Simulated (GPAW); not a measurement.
# Near-edge structure at the Zn K edge of Zn2P2O7 (C2/m), part 2 of 3

Aim: the near-edge shape at the Zn K edge of Zn2P2O7 (C2/m), and what the core hole does to it.

GPAW 26.7.0; X-ray absorption from dipole matrix elements to empty bands, plane-wave PAW LDA.

So far. Step 2 (Ground state of the crystal): The mesh shows a gap of 3.50 eV, so the hole is first treated in a charged cell, without the excited electron. Step 3 (Spectrum without a core hole, Zn atom 1): Main maxima below 30 eV (height): 10.0 eV (1.87), 17.8 eV (0.90) and 29.2 eV (0.72). A K edge sees empty p states on the absorber.

## Step 4: Supercell without a hole, the energy reference

Level of this step: plane-wave PAW DFT, LDA, self-consistent field (GPAW).

The photon energy needs a difference of total energies, so the cell and mesh of the coming hole run are first run without a hole.

File scf.py:

```python
import numpy as np
from ase import Atoms
from ase.parallel import parprint, paropen
from gpaw import GPAW, PW, FermiDirac, Mixer, MixerDif, setup_paths
from gpaw.test import gen
setup_paths.insert(0, '.')
gen('Zn', name='nch1s', xcname='LDA', corehole=(1, 0, 0), write_xml=True)
from gpaw.mpi import world
world.barrier()

atoms = Atoms('Zn4P4O14',
    cell=[[2.165976, -4.194315, 4.408351],
     [2.165976, 4.194315, 4.408351],
     [-6.65253, 0, 0]],
    scaled_positions=[[0.440655, 0.059345, 0.75],
     [0.940655, 0.559345, 0.25],
     [0.059345, 0.440655, 0.75],
     [0.559345, 0.940655, 0.25],
     [0.453538, 0.453538, 0.238989],
     [0.953538, 0.953538, 0.738989],
     [0.046462, 0.046462, 0.261011],
     [0.546462, 0.546462, 0.761011],
     [0.39361, 0.39361, 0.773724],
     [0.89361, 0.89361, 0.273724],
     [0, 0, 0],
     [0.5, 0.5, 0.5],
     [0.10639, 0.10639, 0.726276],
     [0.60639, 0.60639, 0.226276],
     [0.290608, 0.98647, 0.360411],
     [0.790608, 0.48647, 0.860411],
     [0.51353, 0.209392, 0.139589],
     [0.01353, 0.709392, 0.639589],
     [0.209392, 0.51353, 0.139589],
     [0.709392, 0.01353, 0.639589],
     [0.98647, 0.290608, 0.360411],
     [0.48647, 0.790608, 0.860411]],
    pbc=True)
atoms.calc = calc = GPAW(legacy_gpaw=True, mode=PW(500), xc='LDA', setups={0: 'nch1s'},
    kpts={'size': (3, 3, 3), 'gamma': True}, occupations=FermiDirac(0.02),
    charge=0, mixer=Mixer(0.1, 5, 50), maxiter=150,
    convergence={'density': 0.0001}, txt='scf.txt')
energy = atoms.get_potential_energy() + calc.get_reference_energy()
ef = calc.get_fermi_level()
out = dict(energy=energy, fermi=ef, forces=atoms.get_forces().tolist())
parprint(f'all-electron energy {energy:.4f} eV, Fermi level {ef:.4f} eV')
ev = np.array([[calc.get_eigenvalues(k, s) for k in range(len(calc.get_ibz_k_points()))] for s in range(calc.get_number_of_spins())])
out['homo'], out['lumo'], out['counts'] = ev[ev < ef].max(), ev[ev > ef].min(), sorted(set((ev < ef).sum((0, 2)).tolist()))
out['filled'] = (ev[:, 0] < ef).sum(1).tolist()
import json
with paropen('out.json', 'w') as f:
    json.dump(out, f)
```

Command:

```console
> OMP_NUM_THREADS=1 mpirun -n 4 gpaw python scf.py
```

Numbers of over 12 decimals in the logs are rounded to 6 here.

The log of the run:

```text
Input parameters:
  convergence: {density: 0.0001}
  kpts: {gamma: True,
         size: (3, 3, 3)}
  maxiter: 150
  mixer: {backend: pulay,
          beta: 0.1,
          method: separate,
          nmaxold: 5,
          weight: 50}
  mode: {ecut: 500.0,
         name: pw}
  occupations: {fixmagmom: False,
                name: fermi-dirac,
                width: 0.02}
  setups: {0: nch1s}

Initialize ...

[...]
*s    :     0.771506
4p(0) :    -0.045217     1.008310
*p    :     0.954783
3d(10):    -0.383140     0.154691
*d    :     0.616860
--------------------------------

Diagonalizing with gridspacing h=0.050

state   all-electron     PAW
-------------------------------
4s:      -0.228494    -0.228671
4p:      -0.045217    -0.045275
3d:      -0.383140    -0.383726
*f:                    0.072913
-------------------------------
all-electron energy -260785.5981 eV, Fermi level 4.0438 eV
[key lines of the parts left out:]
Converged after 17 iterations.
Dipole moment: (-0.000000, -0.000000, -0.000000) |e|*Ang
Free energy:   -152.855138
Fermi level: 4.04385
```

It took 81 s on 4 MPI ranks of Arm Neoverse V2, shared host; peak memory 0.38 GiB; 5.4 min of CPU time.

Reference energy: -260785.598 eV with the cores included.

## Step 5: Spectrum with FCH, Zn atom 1

The holes are 6.5 Å apart. In GPAW the data set carries the hole's charge, so charge=0 means a charged cell and charge=-1 a neutral one. The excited electron is left out and a uniform background balances the charge. After the field has converged, empty bands are computed with the density fixed and the dipole matrix elements are summed.

File xas.py:

```python
import numpy as np
from ase import Atoms
from ase.parallel import parprint, paropen
from gpaw import GPAW, PW, FermiDirac, Mixer, MixerDif, setup_paths
from gpaw.test import gen
setup_paths.insert(0, '.')
gen('Zn', name='fch1s', xcname='LDA', corehole=(1, 0, 1), write_xml=True)
from gpaw.mpi import world
world.barrier()

atoms = Atoms('Zn4P4O14',
    cell=[[2.165976, -4.194315, 4.408351],
     [2.165976, 4.194315, 4.408351],
     [-6.65253, 0, 0]],
    scaled_positions=[[0.440655, 0.059345, 0.75],
     [0.940655, 0.559345, 0.25],
     [0.059345, 0.440655, 0.75],
     [0.559345, 0.940655, 0.25],
     [0.453538, 0.453538, 0.238989],
     [0.953538, 0.953538, 0.738989],
     [0.046462, 0.046462, 0.261011],
     [0.546462, 0.546462, 0.761011],
     [0.39361, 0.39361, 0.773724],
     [0.89361, 0.89361, 0.273724],
     [0, 0, 0],
     [0.5, 0.5, 0.5],
     [0.10639, 0.10639, 0.726276],
     [0.60639, 0.60639, 0.226276],
     [0.290608, 0.98647, 0.360411],
     [0.790608, 0.48647, 0.860411],
     [0.51353, 0.209392, 0.139589],
     [0.01353, 0.709392, 0.639589],
     [0.209392, 0.51353, 0.139589],
     [0.709392, 0.01353, 0.639589],
     [0.98647, 0.290608, 0.360411],
     [0.48647, 0.790608, 0.860411]],
    pbc=True)
atoms.calc = calc = GPAW(legacy_gpaw=True, mode=PW(500), xc='LDA', setups={0: 'fch1s'},
    kpts={'size': (3, 3, 3), 'gamma': True}, occupations=FermiDirac(0.02),
    charge=0, mixer=Mixer(0.1, 5, 50), maxiter=150,
    convergence={'density': 0.0001}, txt='scf.txt')
energy = atoms.get_potential_energy() + calc.get_reference_energy()
ef = calc.get_fermi_level()
out = dict(energy=energy, fermi=ef, forces=atoms.get_forces().tolist())
parprint(f'all-electron energy {energy:.4f} eV, Fermi level {ef:.4f} eV')
ev = np.array([[calc.get_eigenvalues(k, s) for k in range(len(calc.get_ibz_k_points()))] for s in range(calc.get_number_of_spins())])
out['homo'], out['lumo'], out['counts'] = ev[ev < ef].max(), ev[ev > ef].min(), sorted(set((ev < ef).sum((0, 2)).tolist()))
out['filled'] = (ev[:, 0] < ef).sum(1).tolist()

from ase.units import Ha
from gpaw.xas import dipole_matrix_elements
nb = int(calc.get_number_of_electrons() / 2) + 149
top, nb = nb, nb + 8 + nb // 12
nscf = calc.fixed_density(kpts={'size': (3, 3, 3), 'gamma': True}, nbands=nb,
    convergence={'bands': top, 'eigenstates': 1e-5}, maxiter=60, txt='nscf.txt')
cell = atoms.cell.array
ops = [cell.T @ U.T @ np.linalg.inv(cell.T) for U in nscf.wfs.kd.symmetry.op_scc]
filled = [76]  # bands filled in the ground state, by spin
E = np.arange(-6, 34, 0.1)
fwhm = np.interp(E, [4, 25], [1.67, 3.5])
Y, X, zero, highest = 0, 0, 1e9, 1e9
for spin in range(nscf.get_number_of_spins()):
    wfs = nscf.wfs
    A = dipole_matrix_elements(wfs.setups[0])
    eps = np.zeros((wfs.kd.nibzkpts, nb))
    d = np.zeros((3, A.shape[1], wfs.kd.nibzkpts, nb), complex)
    for kpt in wfs.kpt_u:
        if kpt.s == spin and 0 in kpt.P_ani:
            eps[kpt.k] = kpt.eps_n * Ha
            d[:, :, kpt.k] = (kpt.weight * wfs.nspins / 2) ** 0.5 * np.inner(A, kpt.P_ani[0])
    world.sum(eps)
    world.sum(d)
    T = np.einsum('amkn,bmkn->abkn', d, d.conj()).real
    T = sum(np.einsum('ai,ijkn,bj->abkn', R, T, R) for R in ops) / len(ops)
    empty = np.ones_like(eps, bool) & (np.arange(nb) >= filled[spin])
    zero, highest = min(zero, eps[empty].min()), min(highest, eps[:, top - 1].min())
    lines = [(eps, T, empty)] if spin == 0 else lines + [(eps, T, empty)]
for eps, T, empty in lines:
    f = np.einsum('aakn->akn', T).reshape(3, -1)
    x = eps.ravel() - zero
    w = np.interp(x, E, fwhm) / 2.35482
    g = np.exp(-0.5 * ((E[:, None] - x) / w) ** 2) / (w * (2 * np.pi) ** 0.5)
    Y = Y + (f * empty.ravel()) @ g.T
    X = X + (f * ~empty.ravel()) @ g.T
out.update(E=E.round(2).tolist(), xas=Y.tolist(), xes=X.tolist(), zero=zero, valid=highest - zero, nk=len(eps), nb=nb)
for i in range(0, len(E), 10):
    parprint(f'{E[i]:7.2f}', *(f'{v:10.3e}' for v in Y[:, i]))
import json
with paropen('out.json', 'w') as f:
    json.dump(out, f)
```

Command:

```console
> OMP_NUM_THREADS=1 mpirun -n 4 gpaw python xas.py
```

The log of the run:

```text
Input parameters:
  convergence: {density: 0.0001}
  kpts: {gamma: True,
         size: (3, 3, 3)}
  maxiter: 150
  mixer: {backend: pulay,
          beta: 0.1,
          method: separate,
          nmaxold: 5,
          weight: 50}
  mode: {ecut: 500.0,
         name: pw}
  occupations: {fixmagmom: False,
                name: fermi-dirac,
                width: 0.02}
  setups: {0: fch1s}

Initialize ...

[... PAW data sets ...]

Reference energy: -250953.068859  # eV

Spin-paired calculation

[... convergence settings ...]
Symmetries present (total): 1
  [... symmetry matrices ...]

27 k-points: 3 x 3 x 3 Monkhorst-Pack grid
14 k-points in the irreducible part of the Brillouin zone
       k-points in crystal coordinates                weights
   0:     0.00000000    0.00000000    0.00000000          1/27
   1:     0.00000000    0.00000000    0.33333333          2/27
   2:     0.00000000    0.33333333   -0.33333333          2/27
   3:     0.00000000    0.33333333    0.00000000          2/27
   4:     0.00000000    0.33333333    0.33333333          2/27
   5:     0.33333333   -0.33333333   -0.33333333          2/27
   6:     0.33333333   -0.33333333    0.00000000          2/27
   7:     0.33333333   -0.33333333    0.33333333          2/27
   8:     0.33333333    0.00000000   -0.33333333          2/27
   9:     0.33333333    0.00000000    0.00000000          2/27
          ...
  13:     0.33333333    0.33333333    0.33333333          2/27

Wave functions: Plane wave expansion
  Cutoff energy: 500.000 eV
  Number of coefficients (min, max): 6239, 6259
  Pulay-stress correction: 0.000000 eV/Ang^3 (de/decut=0.000000)
  Using FFTW library
  Wavefunction extrapolation:
    Improved wavefunction reuse through dual PAW basis

Occupation numbers: Fermi-Dirac:
  width: 0.0200  # eV

Eigensolver
   Davidson(niter=2)

Densities:
  Coarse grid: 35*35*35 grid
  Fine grid: 70*70*70 grid
  Total Charge: 1.000000

Density mixing:
  Method: separate
  Backend: pulay
  Linear mixing parameter: 0.1
  old densities: 5
  Width of damping distribution: 1.1
  Damping of long wavelength oscillations: 50

[... Hamiltonian set-up ...]
Number of atoms: 22
Number of atomic orbitals: 108
Number of bands in calculation: 96
Number of valence electrons: 152
Bands to converge: occupied

... initialized

Initializing position-dependent things.

Density initialized from atomic densities
Creating initial wave functions:
  96 bands from LCAO basis set

                  P
                         O
                       O Zn
             O
                       Zn
            OP O O
           O       O PO
           Zn
                     O
         ZnO
                P
                    O

Atomic positions and initial magnetic moments

Positions:
   0 Zn    -3.906409   -1.599334    2.204175    ( 0.0000,  0.0000,  0.0000)
   1 Zn     1.585832   -1.599334    6.612526    ( 0.0000,  0.0000,  0.0000)
   2 Zn    -3.906409    1.599334    2.204175    ( 0.0000,  0.0000,  0.0000)
   3 Zn     1.585832    1.599334    6.612526    ( 0.0000,  0.0000,  0.0000)
   4 P      0.374823    0.000000    3.998709    ( 0.0000,  0.0000,  0.0000)
   5 P     -0.785466   -0.000000    8.407060    ( 0.0000,  0.0000,  0.0000)
   6 P     -1.535112    0.000000    0.409642    ( 0.0000,  0.0000,  0.0000)
[...]
19 O     -2.689053   -2.918664    3.186894    ( 0.0000,  0.0000,  0.0000)
  20 O      0.368475   -2.918664    5.629808    ( 0.0000,  0.0000,  0.0000)
  21 O     -2.957790    1.275651    5.629808    ( 0.0000,  0.0000,  0.0000)

Unit cell:
           periodic     x           y           z      points  spacing
  1. axis:    yes    2.165976   -4.194315    4.408351    35     0.1736
  2. axis:    yes    2.165976    4.194315    4.408351    35     0.1736
  3. axis:    yes   -6.652530    0.000000    0.000000    35     0.1706

  Lengths:   6.458892   6.458892   6.652530
  Angles:  109.593695 109.593695  80.990669

Effective grid spacing dv^(1/3) = 0.1790

iter:   1  -181.813734
iter:   2  -174.460820   -0.38  -0.87
iter:   3  -165.939641   -0.57  -0.98
iter:   4  -165.970849   -1.46  -1.35
iter:   5  -165.771675   -2.03  -1.55
iter:   6  -165.682154   -3.07  -2.15
iter:   7  -165.668125   -3.11  -2.36
iter:   8  -165.668965c  -3.40  -2.74
iter:   9  -165.665014c  -3.95  -2.80
iter:  10  -165.664683c  -5.10  -3.20
iter:  11  -165.664563c  -5.73  -3.31
iter:  12  -165.664569c  -5.55  -3.43
iter:  13  -165.664478c  -5.91  -3.54
iter:  14  -165.664498c  -6.16  -3.72
iter:  15  -165.664470c  -6.37  -3.88
iter:  16  -165.664463c  -6.85  -4.21c
iter:  17  -165.664463c  -8.26c -5.08c

Converged after 17 iterations.

Dipole moment: (-1.034211, -0.597922, -0.689530) |e|*Ang

Energy contributions relative to reference atoms: (reference = -250953.068859)

Kinetic:        +92.033436
Potential:      -86.297272
External:        +0.000000
XC:            -171.312920
Entropy (-ST):   -0.000000
Local:           -0.087708
SIC:             +0.000000
--------------------------
Free energy:   -165.664463
Extrapolated:  -165.664463

Showing only first 2 kpts
 Kpt  Band  Eigenvalues  Occupancy
  0    74      2.93812    2.00000
  0    75      3.00766    2.00000
  0    76      5.50540    0.00000
  0    77      7.66885    0.00000

  1    74      2.96531    2.00000
  1    75      3.05240    2.00000
  1    76      5.79063    0.00000
[...]
Fermi level: 3.79560

Gap: 2.291 eV
Transition (v -> c):
  (s=0, k=5, n=75, [0.33, -0.33, -0.33]) -> (s=0, k=0, n=76, [0.00, 0.00, 0.00])
Direct/indirect transitions are different
Direct gap: 2.498 eV
Transition at: (s=0, k=0, n=75, [0.00, 0.00, 0.00])

Forces in eV/Ang:
  0 Zn    0.00000    0.44781   -0.00000
  1 Zn   -0.00000   -0.00984    0.00001
  2 Zn    0.00000    0.46056   -0.00001
  3 Zn   -0.00000   -0.33564    0.00001
  4 P    -0.03618    1.05682    0.46231
  5 P    -1.15289   -1.55104   -0.36943
  6 P     0.03620    1.05683   -0.46224
[...]
19 O    -0.53159    1.52434   -0.87698
 20 O    -0.00661    0.10982    0.28400
 21 O     0.53227    1.52559    0.87660
Scalar-relativistic atomic LDA calculation for Zn (Zinc, Z=30)
Core hole in 1s state (1s occupation: 1.0)
600 radial gridpoints.
|------------------------------------------------|
|------------------------------------------------|
[... the atom generator's iteration count ...]

Energy contributions:
-------------------------
Kinetic:    +1455.313461
XC:           -60.592874
Potential:  -2831.921453
-------------------------
Total:      -1437.200866

state      eigenvalue         ekin         rmax
-----------------------------------------------
1s^1.0 :  -362.370562   457.247084        0.033
2s^2.0 :   -45.586324    89.692358        0.186
2p^6.0 :   -40.551796    88.902557        0.147
3s^2.0 :    -5.578362    20.178333        0.572
3p^6.0 :    -3.921210    18.278078        0.568
3d^10.0:    -1.035193    13.091422        0.530
4s^2.0 :    -0.603317     2.163486        1.866
4p^0.0 :    -0.343743     1.345124        2.300
-----------------------------------------------
(units: Bohr and Hartree)

Generating PAW setup
Kinetic energy of the core from tauc = 1332.765430
Cutoffs:
rc(s)=2.430
rc(p)=2.400
rc(d)=2.230
rc(vbar)=2.260
rc(comp)=2.200
rc(nct)=2.430

Kinetic energy of the core states: 1320.072273
Charge: 1.0
Core electrons: 17.0
Valence electrons: 12.0
Pseudo-core charge: 0.063801
Shape function alpha=2.066
Pseudo-electron charge 3.436182
state    eigenvalue         norm
--------------------------------
4s(2) :    -0.603317     1.206269
*s    :     0.396683
4p(0) :    -0.343743     1.021921
*p    :     0.656257
3d(10):    -1.035193     0.095984
*d    :    -0.035193
--------------------------------

Diagonalizing with gridspacing h=0.050

state   all-electron     PAW
-------------------------------
4s:      -0.603317    -0.603615
4p:      -0.343743    -0.343956
3d:      -1.035193    -1.035651
*f:                   -0.018332
-------------------------------
all-electron energy -251118.7333 eV, Fermi level 3.7956 eV
[...]
31.00  1.596e-07  9.420e-08  1.177e-07
  32.00  1.635e-07  8.672e-08  1.144e-07
  33.00  1.574e-07  8.100e-08  1.146e-07
```

Run time: 4.1 min. Hardware: 4 MPI ranks; peak memory 0.61 GiB; 16 min of CPU time.

The Zn K spectrum, Zn atom 1, full core hole (charged cell) (energy from the lowest empty level; intensity scaled to a mean of 1 over the first 20 eV; polarised curves are means over the symmetry-equivalent atoms):

| E (eV) | isotropic | ε ∥ x | ε ∥ y | ε ∥ z |
| --- | --- | --- | --- | --- |
| -2.0 | 0.00 | 0.00 | 0.00 | 0.00 |
| -1.5 | 0.00 | 0.00 | 0.00 | 0.00 |
| -1.0 | 0.00 | 0.00 | 0.00 | 0.00 |
| -0.5 | 0.00 | 0.00 | 0.01 | 0.00 |
| 0.0 | 0.01 | 0.01 | 0.02 | 0.00 |
| 0.5 | 0.02 | 0.01 | 0.03 | 0.01 |
| 1.0 | 0.02 | 0.01 | 0.03 | 0.01 |
| 1.5 | 0.02 | 0.02 | 0.03 | 0.02 |
| 2.0 | 0.04 | 0.04 | 0.02 | 0.05 |
| 2.5 | 0.14 | 0.16 | 0.04 | 0.23 |
| 3.0 | 0.45 | 0.49 | 0.11 | 0.75 |
| 3.5 | 1.07 | 1.13 | 0.31 | 1.76 |
| 4.0 | 1.80 | 1.86 | 0.74 | 2.80 |
| 4.5 | 2.25 | 2.28 | 1.41 | 3.07 |
| 5.0 | 2.33 | 2.38 | 2.01 | 2.59 |
| 5.5 | 2.16 | 2.32 | 2.22 | 1.95 |
| 6.0 | 1.92 | 2.17 | 2.10 | 1.50 |
| 6.5 | 1.72 | 2.00 | 1.94 | 1.22 |
| 7.0 | 1.64 | 1.95 | 1.91 | 1.06 |
| 7.5 | 1.65 | 2.03 | 1.92 | 0.99 |
| 8.0 | 1.65 | 2.09 | 1.87 | 0.98 |
| 8.5 | 1.59 | 2.03 | 1.76 | 1.00 |
| 9.0 | 1.50 | 1.82 | 1.66 | 1.03 |
| 9.5 | 1.40 | 1.53 | 1.57 | 1.09 |
| 10.0 | 1.31 | 1.24 | 1.51 | 1.18 |
| 10.5 | 1.25 | 0.99 | 1.46 | 1.28 |
| 11.0 | 1.19 | 0.81 | 1.40 | 1.35 |
| 11.5 | 1.11 | 0.69 | 1.29 | 1.35 |
| 12.0 | 1.01 | 0.62 | 1.15 | 1.27 |
| 12.5 | 0.90 | 0.57 | 1.02 | 1.12 |
| 13.0 | 0.80 | 0.53 | 0.93 | 0.95 |
| 13.5 | 0.73 | 0.48 | 0.89 | 0.81 |
| 14.0 | 0.68 | 0.44 | 0.87 | 0.73 |
| 14.5 | 0.65 | 0.42 | 0.85 | 0.70 |
| 15.0 | 0.64 | 0.41 | 0.82 | 0.68 |
| 15.5 | 0.62 | 0.43 | 0.78 | 0.65 |
| 16.0 | 0.61 | 0.47 | 0.74 | 0.60 |
| 16.5 | 0.60 | 0.54 | 0.71 | 0.56 |
| 17.0 | 0.62 | 0.62 | 0.70 | 0.53 |
| 17.5 | 0.64 | 0.70 | 0.69 | 0.53 |
| 18.0 | 0.66 | 0.76 | 0.68 | 0.56 |
| 18.5 | 0.68 | 0.77 | 0.66 | 0.59 |
| 19.0 | 0.67 | 0.76 | 0.64 | 0.62 |
| 19.5 | 0.66 | 0.71 | 0.62 | 0.64 |
| 20.0 | 0.63 | 0.64 | 0.60 | 0.65 |
| 20.5 | 0.61 | 0.58 | 0.59 | 0.66 |
| 21.0 | 0.59 | 0.53 | 0.59 | 0.66 |
| 21.5 | 0.59 | 0.49 | 0.61 | 0.67 |
| 22.0 | 0.59 | 0.47 | 0.63 | 0.68 |
| 22.5 | 0.60 | 0.46 | 0.65 | 0.69 |
| 23.0 | 0.60 | 0.45 | 0.66 | 0.70 |
| 23.5 | 0.61 | 0.46 | 0.66 | 0.70 |
| 24.0 | 0.60 | 0.46 | 0.66 | 0.69 |
| 24.5 | 0.60 | 0.47 | 0.64 | 0.67 |
| 25.0 | 0.59 | 0.48 | 0.63 | 0.66 |
| 25.5 | 0.58 | 0.49 | 0.61 | 0.64 |
| 26.0 | 0.57 | 0.50 | 0.59 | 0.62 |
| 26.5 | 0.56 | 0.51 | 0.57 | 0.61 |
| 27.0 | 0.56 | 0.52 | 0.55 | 0.61 |
| 27.5 | 0.56 | 0.53 | 0.53 | 0.61 |
| 28.0 | 0.56 | 0.55 | 0.52 | 0.61 |
| 28.5 | 0.57 | 0.59 | 0.51 | 0.62 |
| 29.0 | 0.58 | 0.63 | 0.50 | 0.62 |
| 29.5 | 0.60 | 0.68 | 0.50 | 0.62 |
| 30.0 | 0.61 | 0.73 | 0.49 | 0.61 |
| 30.5 | 0.62 | 0.77 | 0.49 | 0.60 |
| 31.0 | 0.62 | 0.80 | 0.47 | 0.59 |
| 31.5 | 0.62 | 0.82 | 0.46 | 0.58 |
| 32.0 | 0.61 | 0.82 | 0.44 | 0.58 |

Main maxima below 30 eV (height): 4.8 eV (2.34) and 18.6 eV (0.68). 

The hole costs E(hole) − E(ground) = 9666.86 eV, and the lowest empty level of the hole cell on the spectrum's mesh lies at 5.51 eV, which puts the zero at 9672.37 eV. One term is added: -30.82 eV, since the hole is spin-paired here and a spin-polarised one costs that much less in the free atom (computed apart). The photon energy is then 9641.55 eV. The tabulated edge of the element is 9659 eV. The functional and the charged cell's background leave an error in such absolute values: in the free atom LDA prices this hole 19.1 eV below PBE (computed apart), and PBE is itself good to a few eV.

(Part 2 of 3 ends here.)

[Banner, clock and machine lines of the logs are left out without a mark of their own.]

[Logs are printed without paths, hosts, clocks, repeated set-up lines and the standing remarks that a program may print on its own settings, such as how far it seeks lower states.]

[Hosts, paths, dates, database ids (printed as entryN), source tags and the programs' standing remarks are cut or masked in the printed files.]

[Lists of maxima count a maximum above −3 eV only where it reaches 4 % of the highest in the window and stands out from its surroundings by 2 % of it (1.5 % where it reaches 55 %); shoulders and weaker maxima are passed over, and of the rest the first, up to two pre-edge ones and the few strongest are named.]
